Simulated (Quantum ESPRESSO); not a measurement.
# Collinear magnetic orders of MnO (Manganosite) with Quantum ESPRESSO, part 2 of 3

Aim: find out which collinear order of MnO (Manganosite) costs least.

Quantum ESPRESSO 7.5; PBE; plane waves with GBRV 1.5 PBE potentials, no spin-orbit coupling.

So far, absolute magnetization (μB): step 2 (run 1, typed as ferro +) 4.8.

## 3. Run 2 (antiferro q=(0,1/2,1/2) +−)

This order needs a doubled cell of 4 atoms. The wavevector q is in fractions of the reciprocal vectors of the crystal's primitive cell, as the cells of these inputs are built from it; moments change sign between cells as cos(2π q·R).

The input, pw.in:

```
&CONTROL
  calculation = 'scf'
  prefix = 'pwscf'
  outdir = './tmp'
  pseudo_dir = './pseudo'
  disk_io = 'nowf'
/
&SYSTEM
  ibrav = 0
  nat = 4
  ntyp = 3
  ecutwfc = 40
  ecutrho = 280
  nbnd = 30
  occupations = 'smearing'
  smearing = 'fd'
  degauss = 0.00367493
  nspin = 2
  starting_magnetization(1) = 0.3
  starting_magnetization(2) = -0.3
  starting_magnetization(3) = 0
/
&ELECTRONS
  conv_thr = 8d-09
  electron_maxstep = 150
  mixing_beta = 0.3
/
ATOMIC_SPECIES
Mn1    54.9380 mn_pbe_v1.5.uspp.F.UPF
Mn2    54.9380 mn_pbe_v1.5.uspp.F.UPF
O      15.9990 o_pbe_v1.2.uspp.F.UPF
CELL_PARAMETERS bohr
   0.0000000000    4.2008611750    4.2008611750
   8.4017223501    0.0000000000    8.4017223501
   8.4017223501    4.2008611750    4.2008611750
ATOMIC_POSITIONS crystal
Mn1     0.0000000000    0.0000000000    0.0000000000
Mn2     0.0000000000    0.5000000000    0.0000000000
O       0.5000000000    0.0000000000    0.5000000000
O       0.5000000000    0.5000000000    0.5000000000
K_POINTS automatic
8 4 8 0 0 0
```

On the command line:

```console
$ OMP_NUM_THREADS=1 mpirun -n 2 pw.x -nk 2 -in pw.in > pw.out
```

Output:

```text
[banner, memory and clock lines left out]
Program PWSCF v.7.5 starts

     Message from routine setup:
     using ibrav=0 with symmetry is DISCOURAGED, use correct ibrav instead

     bravais-lattice index     =            0
     lattice parameter (alat)  =       5.9409  a.u.
     unit-cell volume          =     296.5343 (a.u.)^3
     number of atoms/cell      =            4
     number of atomic types    =            3
     number of electrons       =        42.00
     number of Kohn-Sham states=           30
     kinetic-energy cutoff     =      40.0000  Ry
     charge density cutoff     =     280.0000  Ry
     scf convergence threshold =      8.0E-09
     mixing beta               =       0.3000
     number of iterations used =            8  plain     mixing
     Exchange-correlation= SLA  PW   PBE  PBE
                           (   1   4   3   4   0   0   0)

     celldm(1)=   5.940915  celldm(2)=   0.000000  celldm(3)=   0.000000
     celldm(4)=   0.000000  celldm(5)=   0.000000  celldm(6)=   0.000000

     crystal axes: (cart. coord. in units of alat)
               a(1) = (   0.000000   0.707107   0.707107 )
               a(2) = (   1.414214   0.000000   1.414214 )
               a(3) = (   1.414214   0.707107   0.707107 )

     reciprocal axes: (cart. coord. in units 2 pi/alat)
               b(1) = ( -0.707107  0.707107  0.707107 )
               b(2) = ( -0.000000 -0.707107  0.707107 )
               b(3) = (  0.707107  0.707107 -0.707107 )

     PseudoPot. # 1 for Mn read from file:
     mn_pbe_v1.5.uspp.F.UPF
     Pseudo is Ultrasoft + core correction, Zval = 15.0

     PseudoPot. # 2 for Mn read from file:
     mn_pbe_v1.5.uspp.F.UPF
     Pseudo is Ultrasoft + core correction, Zval = 15.0

     PseudoPot. # 3 for O  read from file:
     o_pbe_v1.2.uspp.F.UPF
     Pseudo is Ultrasoft + core correction, Zval =  6.0

     atomic species   valence    mass     pseudopotential
     Mn1              15.00    54.93800     Mn( 1.00)
     Mn2              15.00    54.93800     Mn( 1.00)
     O                 6.00    15.99900     O ( 1.00)

     Starting magnetic structure
     atomic species   magnetization
     Mn1             0.300
     Mn2            -0.300
     O               0.000

     16 Sym. Ops., with inversion, found

   Cartesian axes

     site n.     atom                  positions (alat units)
         1        Mn1    tau(   1) = (   0.0000000   0.0000000   0.0000000  )
         2        Mn2    tau(   2) = (   0.7071068   0.0000000   0.7071068  )
         3        O      tau(   3) = (   0.7071068   0.7071068   0.7071068  )
         4        O      tau(   4) = (   1.4142136   0.7071068   1.4142136  )

     number of k points=    39  Fermi-Dirac smearing, width (Ry)=  0.0037
                       cart. coord. in units 2pi/alat
        k(    1) = (   0.0000000   0.0000000   0.0000000), wk =   0.0039062
        k(    2) = (   0.0883883   0.0883883  -0.0883883), wk =   0.0312500
        k(    3) = (   0.1767767   0.1767767  -0.1767767), wk =   0.0312500
        k(    4) = (   0.2651650   0.2651650  -0.2651650), wk =   0.0312500
        k(    5) = (  -0.3535534  -0.3535534   0.3535534), wk =   0.0078125
        [... 34 further k-points ...]

     Dense  grid:    23493 G-vectors     FFT dimensions: (  32,  64,  60)

     Smooth grid:    10133 G-vectors     FFT dimensions: (  24,  48,  45)

     Check: negative core charge=   -0.000053
     Generating pointlists ...
     new r_m :   0.2917 (alat units)  1.7329 (a.u.) for type    1
     new r_m :   0.2917 (alat units)  1.7329 (a.u.) for type    2
     new r_m :   0.2917 (alat units)  1.7329 (a.u.) for type    3

     Initial potential from superposition of free atoms

     starting charge      40.9998, renormalised to      42.0000
     Starting wfcs are   34 randomized atomic wfcs

     Self-consistent Calculation

     iteration #  1     ecut=    40.00 Ry     beta= 0.30
     Davidson diagonalization with overlap
     ethr =  1.00E-02,  avg # of iterations =  2.3

     total energy              =    -486.72713731 Ry
     estimated scf accuracy    <       1.48298629 Ry

     total magnetization       =    -0.00 Bohr mag/cell
     absolute magnetization    =     8.80 Bohr mag/cell

     iteration #  2     ecut=    40.00 Ry     beta= 0.30
     Davidson diagonalization with overlap
     ethr =  3.53E-03,  avg # of iterations =  2.2

     total energy              =    -487.06735181 Ry
     estimated scf accuracy    <       0.11611697 Ry

     total magnetization       =    -0.00 Bohr mag/cell
     absolute magnetization    =     8.99 Bohr mag/cell

     [... further iterations left out ...]

     iteration # 11     ecut=    40.00 Ry     beta= 0.30
     Davidson diagonalization with overlap
     ethr =  1.60E-10,  avg # of iterations =  2.2

     negative rho (up, down):  3.819E-04 3.819E-04

     total energy              =    -487.09466717 Ry
     estimated scf accuracy    <       0.00000001 Ry

     total magnetization       =     0.00 Bohr mag/cell
     absolute magnetization    =     9.34 Bohr mag/cell

     iteration # 12     ecut=    40.00 Ry     beta= 0.30
     Davidson diagonalization with overlap
     ethr =  3.33E-11,  avg # of iterations =  1.2

     negative rho (up, down):  3.819E-04 3.819E-04

     Magnetic moment per site  (integrated on atomic sphere of radius R)
     atom   1 (R=0.292)  charge= 12.5901  magn=  4.1044
     atom   2 (R=0.292)  charge= 12.5901  magn= -4.1044
     atom   3 (R=0.292)  charge=  5.9465  magn= -0.0917
     atom   4 (R=0.292)  charge=  5.9465  magn=  0.0917

     End of self-consistent calculation

     [... lines left out ...]
     the Fermi energy is    13.5313 ev

!    total energy              =    -487.09466722 Ry
     estimated scf accuracy    <          4.4E-09 Ry
     smearing contrib. (-TS)   =      -0.00060245 Ry
     internal energy E=F+TS    =    -487.09406478 Ry

     The total energy is F=E-TS. E is the sum of the following terms:
     one-electron contribution =    -218.77652485 Ry
     hartree contribution      =     131.48825619 Ry
     xc contribution           =     -68.25451114 Ry
     ewald contribution        =    -331.55128498 Ry

     total magnetization       =    -0.00 Bohr mag/cell
     absolute magnetization    =     9.34 Bohr mag/cell

     convergence has been achieved in  12 iterations
```

Wall time 19 s (2 MPI ranks of AMD EPYC 9R45 (Zen 5), shared host); peak memory 0.27 GiB; 37 s of CPU time.

Spin moment in the atom's sphere by atom:

```csv
atom,spin moment in the atom's sphere (μB)
Mn1,4.10
Mn2,-4.10
O3,-0.09
O4,0.09
```

Numbers from this step:

```
smearing term TS       : 0.008197 eV
magnetization          : 0 μB
absolute magnetization : 9.341 μB
final state            : antiferromagnetic
```

Spin density in the ac plane of the conventional cell at fractional y = 0.000, with atoms of Mn and O within 0.2 Å of it.

Ten even steps from '_' (-6.7 e/Å³) to '@' (6.7 e/Å³), each cell a mean:
```
@@##++++++==========++++++%%
**++++++++==========++++++++
++++++++============++++++++
++++++================++++++
++++++==================++++
++++++======--::--======++++
++++++====--____::====++++++
++++++======..__::======++++
++++++========--========++++
++++++================++++++
++++++++============++++++++
++++++++++==========++++++++
##**++++++==========++++++**
@@##++++============++++**@@
```
Columns run along a (4.4 Å), rows up along c (4.4 Å), edges of the conventional cell, whose origin can differ from the input's. Atoms in or near the plane, at fractional coordinates: Mn at (0.00, 0.00), Mn at (0.50, 0.50), O at (0.50, 0.00), O at (0.00, 0.50).

Valence density in the ac plane of the conventional cell at fractional y = 0.000, with atoms of Mn and O within 0.2 Å of it. It is the smooth field of the valence electrons, not physical close to the nuclei.

Values in e/Å³, 14 rows by 14 columns, each cell a mean:
```
17 10  1  0  1  2  5  6  3  1  0  1  4 16
 6  2  1  0  0  1  2  2  1  1  0  0  1  4
 1  0  0  0  0  0  1  1  0  0  0  0  0  1
 0  0  0  0  0  0  0  0  0  0  0  0  0  0
 1  1  0  0  0  1  1  2  1  0  0  0  1  1
 4  2  1  0  0  2 10 13  5  1  0  0  1  3
 7  4  1  0  1  5 17 14 13  2  0  1  2  6
 6  3  1  0  1  4 16 17 10  1  0  1  2  5
 2  1  1  0  0  1  4  6  2  1  0  0  1  2
 1  0  0  0  0  0  1  1  0  0  0  0  0  1
 0  0  0  0  0  0  0  0  0  0  0  0  0  0
 2  1  0  0  0  1  1  1  1  0  0  0  1  1
13  5  1  0  0  1  3  4  2  1  0  0  2 10
14 13  2  0  1  2  6  7  4  1  0  1  5 17
```
Columns run along a (4.4 Å), rows up along c (4.4 Å), edges of the conventional cell, whose origin can differ from the input's. Atoms in or near the plane, at fractional coordinates: Mn at (0.00, 0.00), Mn at (0.50, 0.50), O at (0.50, 0.00), O at (0.00, 0.50).

## 4. Run 3, typed as antiferro q=(0,0,1/2) +−

The cell is doubled to 4 atoms to hold this order.

pw.in, as its differences from that of step 3:

```diff
@@ -33,10 +33,10 @@
    0.0000000000    4.2008611750    4.2008611750
-   8.4017223501    0.0000000000    8.4017223501
-   8.4017223501    4.2008611750    4.2008611750
+   4.2008611750    0.0000000000    4.2008611750
+   8.4017223501    8.4017223501    0.0000000000
 ATOMIC_POSITIONS crystal
 Mn1     0.0000000000    0.0000000000    0.0000000000
-Mn2     0.0000000000    0.5000000000    0.0000000000
-O       0.5000000000    0.0000000000    0.5000000000
-O       0.5000000000    0.5000000000    0.5000000000
+Mn2     0.0000000000    0.0000000000    0.5000000000
+O       0.5000000000    0.5000000000    0.2500000000
+O       0.5000000000    0.5000000000    0.7500000000
 K_POINTS automatic
-8 4 8 0 0 0
+8 8 4 0 0 0
```

Output:

```text
     [... lines left out ...]
Program PWSCF v.7.5 starts
     [... lines left out ...]
     number of atoms/cell      =            4
     [... lines left out ...]
     number of electrons       =        42.00
     number of Kohn-Sham states=           30
     kinetic-energy cutoff     =      40.0000  Ry
     charge density cutoff     =     280.0000  Ry
     scf convergence threshold =      8.0E-09
     [... lines left out ...]
     12 Sym. Ops., with inversion, found
     [... lines left out ...]
     number of k points=    35  Fermi-Dirac smearing, width (Ry)=  0.0037
     [... lines left out ...]
     iteration # 11     ecut=    40.00 Ry     beta= 0.30
     [... lines left out ...]
     Magnetic moment per site  (integrated on atomic sphere of radius R)
     atom   1 (R=0.292)  charge= 12.6036  magn=  4.0709
     atom   2 (R=0.292)  charge= 12.6036  magn= -4.0709
     atom   3 (R=0.292)  charge=  5.9435  magn= -0.0000
     atom   4 (R=0.292)  charge=  5.9435  magn= -0.0000
     [... lines left out ...]
     the Fermi energy is    13.0789 ev
!    total energy              =    -487.10447193 Ry
     estimated scf accuracy    <          4.4E-09 Ry
     smearing contrib. (-TS)   =      -0.00000040 Ry
     [... lines left out ...]
     total magnetization       =    -0.00 Bohr mag/cell
     absolute magnetization    =     9.07 Bohr mag/cell
     convergence has been achieved in  11 iterations
```

Run time: 11 s. Hardware: 2 MPI ranks; peak memory 0.25 GiB; 22 s of CPU time.

Spin moment in the atom's sphere by atom:

```
atom  spin moment in the atom's sphere (μB)
 Mn1                                   4.07
 Mn2                                  -4.07
  O3                                   0.00
  O4                                   0.00
```

Read from the output:

| Quantity | Value |
| --- | --- |
| smearing term TS | 5.49e-6 eV |
| magnetization | 0 μB |
| absolute magnetization | 9.066 μB |
| final state | antiferromagnetic |

## 5. Run 4 (no spin polarisation)

The input, pw.in:

```
&CONTROL
  calculation = 'scf'
  prefix = 'pwscf'
  outdir = './tmp'
  pseudo_dir = './pseudo'
  disk_io = 'nowf'
/
&SYSTEM
  ibrav = 0
  nat = 2
  ntyp = 2
  ecutwfc = 40
  ecutrho = 280
  nbnd = 17
  occupations = 'smearing'
  smearing = 'fd'
  degauss = 0.00367493
/
&ELECTRONS
  conv_thr = 4d-09
  electron_maxstep = 150
  mixing_beta = 0.3
/
ATOMIC_SPECIES
Mn     54.9380 mn_pbe_v1.5.uspp.F.UPF
O      15.9990 o_pbe_v1.2.uspp.F.UPF
CELL_PARAMETERS bohr
   0.0000000000    4.2008611750    4.2008611750
   4.2008611750    0.0000000000    4.2008611750
   4.2008611750    4.2008611750    0.0000000000
ATOMIC_POSITIONS crystal
Mn      0.0000000000    0.0000000000    0.0000000000
O       0.5000000000    0.5000000000    0.5000000000
K_POINTS automatic
8 8 8 0 0 0
```

Output:

```text
     [... lines left out ...]
Program PWSCF v.7.5 starts
     [... lines left out ...]
     number of atoms/cell      =            2
     [... lines left out ...]
     number of electrons       =        21.00
     number of Kohn-Sham states=           17
     kinetic-energy cutoff     =      40.0000  Ry
     charge density cutoff     =     280.0000  Ry
     scf convergence threshold =      4.0E-09
     [... lines left out ...]
     48 Sym. Ops., with inversion, found
     [... lines left out ...]
     number of k points=    29  Fermi-Dirac smearing, width (Ry)=  0.0037
     [... lines left out ...]
     iteration # 13     ecut=    40.00 Ry     beta= 0.30
     [... lines left out ...]
     the Fermi energy is    12.8280 ev
!    total energy              =    -243.37962382 Ry
     estimated scf accuracy    <          8.5E-10 Ry
     smearing contrib. (-TS)   =      -0.00477150 Ry
     [... lines left out ...]
     convergence has been achieved in  13 iterations
```

Run time: 2.6 s. Hardware: 2 MPI ranks; peak memory 0.15 GiB; 4.7 s of CPU time.

Numbers from this step:

| Item | Value |
| --- | --- |
| smearing term TS | 0.06492 eV |
| final state | non-magnetic (no spin polarisation) |

## 6. Ranking

An order is kept where moments of 0.15 μB or more survive with the typed signs; meshes match where a doubled cell samples the same k points as the first cell.

Orders:

| start | final state | typed order kept | energy over the lowest (meV a seeded atom) | largest site moment (μB) | net moment (μB a cell of the first run) | mesh matched | CPU time (s) |
| --- | --- | --- | --- | --- | --- | --- | --- |
| ferro + | ferromagnetic | yes | 145.8 | 4.072 | 4.8 | yes | 6.71 |
| antiferro q=(0,1/2,1/2) +- | antiferromagnetic | yes | 66.7 | 4.104 | 0 | yes | 37.49 |
| antiferro q=(0,0,1/2) +- | antiferromagnetic | yes | 0 | 4.071 | 0 | yes | 21.62 |
| no spin polarisation | non-magnetic | - | 2349 | 0 | 0 | yes | 4.69 |

## 7. Energy mapping

E = −Σ J e·e over ordered pairs of unit vectors, so each pair counts twice. As many shells are taken as there are differences of energy, so the couplings are solved for and no residual tests the model; further shells are folded in, and shells whose pairs keep their relative signs in all orders cancel and are not probed. Couplings from the energies:

```
 pair  distance (Å)  neighbours an atom  J (meV)
Mn-Mn         3.144                  12   -4.947
Mn-Mn         4.446                   6   -7.207
```

## 8. The lowest state again, with its states saved

The input, pw.in:

```
&CONTROL
  calculation = 'scf'
  prefix = 'pwscf'
  outdir = './tmp'
  pseudo_dir = './pseudo'
  disk_io = 'low'
/
&SYSTEM
  ibrav = 0
  celldm(1) = 8
  nat = 4
  ntyp = 3
  ecutwfc = 40
  ecutrho = 280
  nbnd = 34
  occupations = 'smearing'
  smearing = 'fd'
  degauss = 0.00367493
  nspin = 2
  starting_magnetization(1) = 0.3
  starting_magnetization(2) = -0.3
  starting_magnetization(3) = 0
/
&ELECTRONS
  conv_thr = 8d-09
  electron_maxstep = 150
  mixing_beta = 0.3
/
ATOMIC_SPECIES
Mn1    54.9380 mn_pbe_v1.5.uspp.F.UPF
Mn2    54.9380 mn_pbe_v1.5.uspp.F.UPF
O      15.9990 o_pbe_v1.2.uspp.F.UPF
CELL_PARAMETERS alat
   0.0000000000000    0.5251076468804    0.5251076468804
   0.5251076468804    0.0000000000000    0.5251076468804
   1.0502152937608    1.0502152937608    0.0000000000000
ATOMIC_POSITIONS crystal
Mn1     0.0000000000    0.0000000000    0.0000000000
Mn2     0.0000000000    0.0000000000    0.5000000000
O       0.5000000000    0.5000000000    0.2500000000
O       0.5000000000    0.5000000000    0.7500000000
K_POINTS automatic
8 8 4 0 0 0
```

Output:

```text
     [... lines left out ...]
Program PWSCF v.7.5 starts
     [... lines left out ...]
     number of atoms/cell      =            4
     [... lines left out ...]
     number of electrons       =        42.00
     number of Kohn-Sham states=           34
     kinetic-energy cutoff     =      40.0000  Ry
     charge density cutoff     =     280.0000  Ry
     scf convergence threshold =      8.0E-09
     [... lines left out ...]
     12 Sym. Ops., with inversion, found
     [... lines left out ...]
     number of k points=    35  Fermi-Dirac smearing, width (Ry)=  0.0037
     [... lines left out ...]
     iteration # 10     ecut=    40.00 Ry     beta= 0.30
     [... lines left out ...]
     Magnetic moment per site  (integrated on atomic sphere of radius R)
     atom   1 (R=0.217)  charge= 12.6036  magn=  4.0708
     atom   2 (R=0.217)  charge= 12.6036  magn= -4.0708
     atom   3 (R=0.217)  charge=  5.9434  magn= -0.0000
     atom   4 (R=0.217)  charge=  5.9434  magn= -0.0000
     [... lines left out ...]
     the Fermi energy is    13.0790 ev
!    total energy              =    -487.10447194 Ry
     estimated scf accuracy    <          1.1E-09 Ry
     smearing contrib. (-TS)   =      -0.00000040 Ry
     [... lines left out ...]
     total magnetization       =    -0.00 Bohr mag/cell
     absolute magnetization    =     9.07 Bohr mag/cell
     convergence has been achieved in  10 iterations
```

Wall time 11 s (2 MPI ranks); peak memory 0.26 GiB.

This step gave:

```yaml
smearing_term_ts: 5.50e-6 eV
magnetization: 0 μB
absolute_magnetization: 9.066 μB
final_state: antiferromagnetic
largest_moment: 4.071 μB
```

(Part 2 of 3 ends here.)

[Logs and program files are shortened in this print: banners, set-up blocks, solver, clock and traceback lines can be left out without a mark of their own.]

[Logs are printed without paths, hosts, clocks, repeated set-up lines and the standing remarks that a program may print on its own settings, such as how far it seeks lower states.]

[Hosts, paths, dates, database ids (printed as entryN), source tags and the programs' standing remarks are cut or masked in the printed files.]

[Where a cell is said to come from a database of computed structures, the database is the Materials Project.]
